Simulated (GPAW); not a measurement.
**1T-IrSe2 monolayer in an electric field**

Aim: the dipole that a field along the normal induces in 1T-IrSe2 monolayer.

Main program and level: GPAW 26.7.0; GPAW, PAW setups; layer in a repeated cell with vacuum, relaxation of atoms and in-plane cell, in the first sound run; inputs show where later runs differ.

## 1. Set-up

The cell holds 3 atoms: 2 Se and 1 Ir. Its edges and angles: a = 3.560 Å, b = 3.560 Å, c = 18.807 Å, α = 90.0°, β = 90.0°, γ = 120.0°. Vacuum lies along c.

## 2. Relaxing the atoms

Forces are removed first; all later runs use this geometry.

Contents of run.py:

```python
import json
import numpy as np
from ase import Atoms
from ase.filters import FrechetCellFilter
from ase.optimize import BFGS
from gpaw import GPAW, PW

slab = Atoms(
    ['Se', 'Ir', 'Se'],
    positions=[
        [1.78010, 1.02774, 8.00000],
        [0.00000, 0.00000, 9.40360],
        [-0.00000, 2.05549, 10.80720]],
    cell=[[3.56021, 0.0, 0.0], [-1.7801, 3.08323, 0.0], [0.0, 0.0, 18.8072]],
    pbc=[True, True, True])

slab.calc = GPAW(mode=PW(600), xc='PBE', kpts={'size': (9, 9, 1), 'gamma': True},
                 occupations={'name': 'fermi-dirac', 'width': 0.05}, nbands='160%',
                 convergence={'density': 1e-05}, maxiter=200,
                 symmetry={'tolerance': 1e-3}, txt='slab.txt')
result = {}
# The in-plane cell is free; stress needs a cell that repeats along all three vectors
path = []
opt = BFGS(FrechetCellFilter(slab, mask=[1, 1, 0, 0, 0, 1]), maxstep=0.2)
opt.attach(lambda: path.append((slab.get_potential_energy(), slab.positions.tolist(), slab.get_forces().tolist())))
result['relaxed'] = bool(opt.run(fmax=0.02, steps=45))
result['path'] = path
result['cell'] = slab.cell.tolist()
print('in-plane lattice', slab.cell.cellpar().round(4)[[0, 1, 5]])
energy = slab.get_potential_energy()
fermi = slab.calc.get_fermi_level()
v = slab.calc.get_electrostatic_potential().mean((0, 1)) - fermi
n = slab.calc.get_pseudo_density().mean((0, 1))
L = slab.cell[2, 2]
z = np.arange(len(v)) * L / len(v)
low, high = slab.positions[:, 2].min(), slab.positions[:, 2].max()
below, above = np.interp([low - 5.8, high + 5.8], z, v)
slopes = [np.interp(x, z, np.gradient(v, z)) for x in (low - 5.8, high + 5.8)]
eps = np.array([[slab.calc.get_eigenvalues(k, s) for k in range(len(slab.calc.get_ibz_k_points()))]
                for s in range(slab.calc.get_number_of_spins())]) - fermi
top, bottom = eps[eps < 0].max(), eps[eps > 0].min()
dipole = slab.get_dipole_moment()[2]
print(f'energy {energy:.4f} eV, Fermi level {fermi:.4f} eV, dipole {dipole:.5f} e A')
print(f'potential 5.8 A off the faces, from the Fermi level: lower {below:.4f} eV, upper {above:.4f} eV')
print(f'slope of the potential there: lower {slopes[0]:.5f}, upper {slopes[1]:.5f} eV/A')
print(f'nearest levels on the mesh: {top:.4f} and {bottom:.4f} eV')
print('magnetic moment', round(slab.get_magnetic_moment(), 3))
result.update(energy=energy, fermi=fermi, dipole=dipole, below=below, above=above, slopes=slopes, edges=[top, bottom],
              z=z.tolist(), v=v.tolist(), n=n.tolist(), positions=slab.positions.tolist(),
              forces=slab.get_forces(apply_constraint=False).tolist(), moments=slab.get_magnetic_moments().tolist())
json.dump(result, open('result.json', 'w'))
```

Started as:

```console
> OMP_NUM_THREADS=1 OPENBLAS_NUM_THREADS=1 python run.py
```

What it wrote:

```text
Step          Energy          fmax
BFGS:    0      -16.834823        0.716121
BFGS:    1      -16.848254        0.581935
BFGS:    2      -16.883546        0.470869
BFGS:    3      -16.891443        0.484697
BFGS:    4      -16.916511        0.351911
BFGS:    5      -16.925960        0.168828
BFGS:    6      -16.928585        0.019349
in-plane lattice [  3.7118   3.7118 120.    ]
energy -16.9133 eV, Fermi level -1.8404 eV, dipole 0.00017 e A
potential 5.8 A off the faces, from the Fermi level: lower 5.3733 eV, upper 5.3733 eV
slope of the potential there: lower -0.00003, upper 0.00003 eV/A
nearest levels on the mesh: -0.0555 and 0.0238 eV
magnetic moment 0.0
```

It took 6.5 min on 1 thread of Intel Xeon Platinum 8259CL at 2.50GHz (Skylake/Cascade Lake), shared host; peak memory 0.33 GiB.

Numbers from this step:

```
dipole along the normal                    : 1.71e-4 e·Å
levels nearest the Fermi level on the mesh : -0.05553, 0.02378 eV from the Fermi level
```

Electrostatic potential energy of an electron (without an applied field's), less the Fermi level, planar mean against z:

z (Å), electrostatic potential energy of an electron (without an applied field's), less the Fermi level, planar mean (eV) and a bar from the least value:
```
        0        5.4 ##############################
        1        5.4 ##############################
        2        5.4 ##############################
        3        5.4 ##############################
        4        5.4 ##############################
        5        5.4 ##############################
        6        5.3 ##############################
        7        3.7 ###########################
        8      -14.5 
        9      -10.5 ######
       10       -8.1 ##########
       11       -9.5 ########
       12        4.4 #############################
       13        5.3 ##############################
       14        5.4 ##############################
       15        5.4 ##############################
       16        5.4 ##############################
       17        5.4 ##############################
       18        5.4 ##############################
```

Table of pseudo valence density, planar mean by z:

| z (Å) | pseudo valence density, planar mean (e/Å³) |
| --- | --- |
| 0.00 | 0 |
| 0.52 | 0 |
| 1.04 | 0 |
| 1.57 | 0 |
| 2.09 | 0 |
| 2.44 | 0 |
| 2.96 | 0 |
| 3.48 | 3.9e-6 |
| 4.01 | 1.4e-5 |
| 4.53 | 6.1e-5 |
| 5.05 | 2.6e-4 |
| 5.57 | 0.00117 |
| 6.09 | 0.00542 |
| 6.62 | 0.0259 |
| 6.97 | 0.0714 |
| 7.49 | 0.250 |
| 8.01 | 0.211 |
| 8.53 | 0.486 |
| 9.06 | 0.860 |
| 9.58 | 1.17 |
| 10.10 | 0.535 |
| 10.62 | 0.240 |
| 11.14 | 0.308 |
| 11.67 | 0.115 |
| 12.02 | 0.0433 |
| 12.54 | 0.00912 |
| 13.06 | 0.00194 |
| 13.58 | 4.3e-4 |
| 14.11 | 9.8e-5 |
| 14.63 | 2.4e-5 |
| 15.15 | 5.1e-6 |
| 15.67 | 1.8e-6 |
| 16.20 | 0 |
| 16.54 | 0 |
| 17.07 | 0 |
| 17.59 | 0 |
| 18.11 | 0 |
| 18.63 | 0 |

The relaxation lowered the energy of the cell by 0.102 eV (energies extrapolated to zero smearing; the optimiser's log prints free energies). The largest force left on a free atom is 0.0073 eV/Å.

## 3. The slab's potential

With the geometry fixed, the planar mean of the potential gives the vacuum level on each side.

This step: GPAW, PAW setups; slab in vacuum (GPAW 26.7.0).

The cell differs from the one that the last finished run ended in (c 18.807 → 18.599 Å).

run.py, as its differences from that of step 2:

```diff
@@ -3,4 +3,2 @@
 from ase import Atoms
-from ase.filters import FrechetCellFilter
-from ase.optimize import BFGS
 from gpaw import GPAW, PW
@@ -10,21 +8,14 @@
     positions=[
-        [1.78010, 1.02774, 8.00000],
-        [0.00000, 0.00000, 9.40360],
-        [-0.00000, 2.05549, 10.80720]],
-    cell=[[3.56021, 0.0, 0.0], [-1.7801, 3.08323, 0.0], [0.0, 0.0, 18.8072]],
-    pbc=[True, True, True])
+        [1.85591, 1.07151, 8.00000],
+        [0.00000, 0.00000, 9.29964],
+        [-0.00000, 2.14303, 10.59927]],
+    cell=[[3.71183, -0.0, 0.0], [-1.85591, 3.21454, 0.0], [0.0, 0.0, 18.5993]],
+    pbc=[True, True, False])
 
-slab.calc = GPAW(mode=PW(600), xc='PBE', kpts={'size': (9, 9, 1), 'gamma': True},
+slab.calc = GPAW(mode=PW(400), xc='PBE', kpts={'size': (9, 9, 1), 'gamma': True},
                  occupations={'name': 'fermi-dirac', 'width': 0.05}, nbands='160%',
                  convergence={'density': 1e-05}, maxiter=200,
+                 poissonsolver={'dipolelayer': 'xy'},
                  symmetry={'tolerance': 1e-3}, txt='slab.txt')
 result = {}
-# The in-plane cell is free; stress needs a cell that repeats along all three vectors
-path = []
-opt = BFGS(FrechetCellFilter(slab, mask=[1, 1, 0, 0, 0, 1]), maxstep=0.2)
-opt.attach(lambda: path.append((slab.get_potential_energy(), slab.positions.tolist(), slab.get_forces().tolist())))
-result['relaxed'] = bool(opt.run(fmax=0.02, steps=45))
-result['path'] = path
-result['cell'] = slab.cell.tolist()
-print('in-plane lattice', slab.cell.cellpar().round(4)[[0, 1, 5]])
 energy = slab.get_potential_energy()
```

What it wrote:

```text
energy -16.8513 eV, Fermi level -1.8019 eV, dipole -0.00014 e A
potential 5.8 A off the faces, from the Fermi level: lower 5.3724 eV, upper 5.3769 eV
slope of the potential there: lower -0.00004, upper 0.00003 eV/A
nearest levels on the mesh: -0.0555 and 0.0238 eV
magnetic moment 0.0
```

It took 44 s on 1 thread; peak memory 0.2 GiB.

Numbers from this step:

- dipole along the normal: -1.37e-4 e·Å
- levels nearest the Fermi level on the mesh: -0.05553, 0.02382 eV from the Fermi level
- upper work function: 5.377 eV
- lower work function: 5.372 eV

Electrostatic potential energy of an electron (without an applied field's), less the Fermi level, planar mean against z:

z (Å), electrostatic potential energy of an electron (without an applied field's), less the Fermi level, planar mean (eV) and a bar from the least value:
```
      0.0        5.4 ##############################
      0.5        5.4 ##############################
      1.0        5.4 ##############################
      1.5        5.4 ##############################
      2.0        5.4 ##############################
      2.5        5.4 ##############################
      3.0        5.4 ##############################
      3.5        5.4 ##############################
      4.0        5.4 ##############################
      4.5        5.4 ##############################
      5.0        5.4 ##############################
      5.5        5.3 ##############################
      6.0        5.3 ##############################
      6.5        4.9 #############################
      7.0        3.1 ###########################
      7.5       -3.9 #################
      8.0      -15.5 
      8.5       -8.4 ##########
      9.0      -12.2 #####
      9.5      -13.8 ##
     10.0       -7.9 ###########
     10.5      -15.1 #
     11.0       -6.5 #############
     11.5        2.3 ##########################
     12.0        4.7 #############################
     12.5        5.2 ##############################
     13.0        5.3 ##############################
     13.5        5.4 ##############################
     14.0        5.4 ##############################
     14.5        5.4 ##############################
     15.0        5.4 ##############################
     15.5        5.4 ##############################
     16.0        5.4 ##############################
     16.5        5.4 ##############################
     17.0        5.4 ##############################
     17.5        5.4 ##############################
     18.0        5.4 ##############################
```

The pseudo valence density, planar mean oscillates, so the rows of the table below give means over windows of 1 Å about each position, cut where the curve ends. Its maxima inside the range that stand out by 2 % of the span (Å: e/Å³): 7.6: 0.313, 9.3: 1.32, 11.0: 0.313. Its minima: 8.1: 0.227, 10.5: 0.227.

The pseudo valence density, planar mean by z; means over each step:

| z (Å) | pseudo valence density, planar mean (e/Å³) |
| --- | --- |
| 4 | 2.7e-5 |
| 5 | 4.5e-4 |
| 6 | 0.00855 |
| 7 | 0.127 |
| 8 | 0.318 |
| 9 | 0.920 |
| 10 | 0.592 |
| 11 | 0.244 |
| 12 | 0.0484 |
| 13 | 0.00260 |
| 14 | 1.4e-4 |
| 15 | 8.9e-6 |

The potential is flat to 3.6e-5 eV/Å where it is read, so the vacuum is wide enough.

## 4. In a field

A uniform field along the normal polarises the slab; the atoms stay fixed, so this is the electronic response alone.

run.py, as its differences from that of step 3:

```diff
@@ -4,2 +4,3 @@
 from gpaw import GPAW, PW
+from gpaw.external import ConstantElectricField
 
@@ -18,2 +19,3 @@
                  poissonsolver={'dipolelayer': 'xy'},
+                 external=ConstantElectricField(-0.2, [0, 0, 1]),
                  symmetry={'tolerance': 1e-3}, txt='slab.txt')
```

What it wrote:

```text
energy -16.8578 eV, Fermi level -1.8042 eV, dipole -0.06564 e A
potential 5.8 A off the faces, from the Fermi level: lower 4.8801 eV, upper 5.8760 eV
slope of the potential there: lower -0.00020, upper -0.00013 eV/A
nearest levels on the mesh: -0.0555 and 0.0235 eV
magnetic moment 0.0
```

Elapsed: 2.6 min, on 1 thread; peak memory 0.27 GiB.

This step gave:

```
dipole along the normal                                         : -0.06564 e·Å
levels nearest the Fermi level on the mesh                      : -0.05546, 0.02350 eV from the Fermi level
potential below the slab, the applied field's own ramp left out : 4.880 eV from the Fermi level
potential above the slab, the applied field's own ramp left out : 5.876 eV from the Fermi level
```

Table of electrostatic potential energy of an electron (without an applied field's), less the Fermi level, planar mean by z:

z (Å), electrostatic potential energy of an electron (without an applied field's), less the Fermi level, planar mean (eV) and a bar from the least value:
```
        0        5.4 #############################
        1        4.9 #############################
        2        4.9 #############################
        3        4.9 #############################
        4        4.9 #############################
        5        4.9 #############################
        6        4.8 ############################
        7        2.7 ##########################
        8      -15.7 
        9      -12.3 #####
       10       -7.7 ###########
       11       -6.1 #############
       12        5.1 #############################
       13        5.8 ##############################
       14        5.9 ##############################
       15        5.9 ##############################
       16        5.9 ##############################
       17        5.9 ##############################
       18        5.9 ##############################
```

Force by atom:

| atom | x (eV/Å) | y (eV/Å) | z (eV/Å) | size |
| --- | --- | --- | --- | --- |
| Se1 | 0.0000 | 0.0000 | 0.0368 | 0.0368 |
| Ir2 | 0.0000 | 0.0000 | -0.0683 | 0.0683 |
| Se3 | 0.0000 | 0.0000 | 0.0317 | 0.0317 |

The dipole is now -0.0656 e Å, against -1.4e-4 in the run without a field.

## 5. Field on

run.py, as its differences from that of step 4:

```diff
@@ -19,3 +19,3 @@
                  poissonsolver={'dipolelayer': 'xy'},
-                 external=ConstantElectricField(-0.2, [0, 0, 1]),
+                 external=ConstantElectricField(-0.1, [0, 0, 1]),
                  symmetry={'tolerance': 1e-3}, txt='slab.txt')
```

What it wrote:

```text
energy -16.8529 eV, Fermi level -1.8025 eV, dipole -0.03281 e A
potential 5.8 A off the faces, from the Fermi level: lower 5.1266 eV, upper 5.6244 eV
slope of the potential there: lower -0.00012, upper -0.00005 eV/A
nearest levels on the mesh: -0.0555 and 0.0237 eV
magnetic moment 0.0
```

Elapsed: 2.1 min, on 1 thread; peak memory 0.27 GiB.

Numbers from this step:

| Item | Value |
| --- | --- |
| dipole along the normal | -0.03281 e·Å |
| levels nearest the Fermi level on the mesh | -0.05548, 0.02372 eV from the Fermi level |
| potential below the slab, the applied field's own ramp left out | 5.127 eV from the Fermi level |
| potential above the slab, the applied field's own ramp left out | 5.624 eV from the Fermi level |

Electrostatic potential energy of an electron (without an applied field's), less the Fermi level, planar mean against z:

z (Å), electrostatic potential energy of an electron (without an applied field's), less the Fermi level, planar mean (eV) and a bar from the least value:
```
      0.0        5.4 ##############################
      0.5        5.1 #############################
      1.0        5.1 #############################
      1.5        5.1 #############################
      2.0        5.1 #############################
      2.5        5.1 #############################
      3.0        5.1 #############################
      3.5        5.1 #############################
      4.0        5.1 #############################
      4.5        5.1 #############################
      5.0        5.1 #############################
      5.5        5.1 #############################
      6.0        5.0 #############################
      6.5        4.6 #############################
      7.0        2.9 ##########################
      7.5       -4.1 ################
      8.0      -15.6 
      8.5       -8.5 ##########
      9.0      -12.2 #####
      9.5      -13.7 ###
     10.0       -7.8 ###########
     10.5      -15.0 #
     11.0       -6.3 #############
     11.5        2.5 ##########################
     12.0        4.9 #############################
     12.5        5.5 ##############################
     13.0        5.6 ##############################
     13.5        5.6 ##############################
     14.0        5.6 ##############################
     14.5        5.6 ##############################
     15.0        5.6 ##############################
     15.5        5.6 ##############################
     16.0        5.6 ##############################
     16.5        5.6 ##############################
     17.0        5.6 ##############################
     17.5        5.6 ##############################
     18.0        5.6 ##############################
```

The dipole is now -0.0328 e Å, against -1.4e-4 in the run without a field.

## 6. Field on

run.py, as its differences from that of step 5:

```diff
@@ -19,3 +19,3 @@
                  poissonsolver={'dipolelayer': 'xy'},
-                 external=ConstantElectricField(-0.1, [0, 0, 1]),
+                 external=ConstantElectricField(-0.05, [0, 0, 1]),
                  symmetry={'tolerance': 1e-3}, txt='slab.txt')
```

What it wrote:

```text
energy -16.8517 eV, Fermi level -1.8021 eV, dipole -0.01640 e A
potential 5.8 A off the faces, from the Fermi level: lower 5.2504 eV, upper 5.4993 eV
slope of the potential there: lower -0.00008, upper -0.00001 eV/A
nearest levels on the mesh: -0.0555 and 0.0238 eV
magnetic moment 0.0
```

The job ended after 2.9 min (1 thread; peak memory 0.27 GiB).

## 7. Field on

run.py, as its differences from that of step 6:

```diff
@@ -19,3 +19,3 @@
                  poissonsolver={'dipolelayer': 'xy'},
-                 external=ConstantElectricField(-0.05, [0, 0, 1]),
+                 external=ConstantElectricField(0.05, [0, 0, 1]),
                  symmetry={'tolerance': 1e-3}, txt='slab.txt')
```

What it wrote:

```text
energy -16.8517 eV, Fermi level -1.8021 eV, dipole 0.01641 e A
potential 5.8 A off the faces, from the Fermi level: lower 5.4993 eV, upper 5.2504 eV
slope of the potential there: lower 0.00001, upper 0.00008 eV/A
nearest levels on the mesh: -0.0555 and 0.0238 eV
magnetic moment 0.0
```

Run time: 2.7 min. Hardware: 1 thread; peak memory 0.27 GiB.

## 8. In a field

run.py, as its differences from that of step 7:

```diff
@@ -19,3 +19,3 @@
                  poissonsolver={'dipolelayer': 'xy'},
-                 external=ConstantElectricField(0.05, [0, 0, 1]),
+                 external=ConstantElectricField(0.1, [0, 0, 1]),
                  symmetry={'tolerance': 1e-3}, txt='slab.txt')
```

What it wrote:

```text
energy -16.8529 eV, Fermi level -1.8025 eV, dipole 0.03282 e A
potential 5.8 A off the faces, from the Fermi level: lower 5.6244 eV, upper 5.1266 eV
slope of the potential there: lower 0.00005, upper 0.00012 eV/A
nearest levels on the mesh: -0.0555 and 0.0237 eV
magnetic moment 0.0
```

Run time: 2.5 min. Hardware: 1 thread; peak memory 0.27 GiB.

(Continued in part 2 of 2.)

[Logs are printed without paths, hosts, clocks, repeated set-up lines and the standing remarks that a program may print on its own settings, such as how far it seeks lower states.]

[Hosts, paths, dates, database ids (printed as entryN), source tags and the programs' standing remarks are cut or masked in the printed files.]
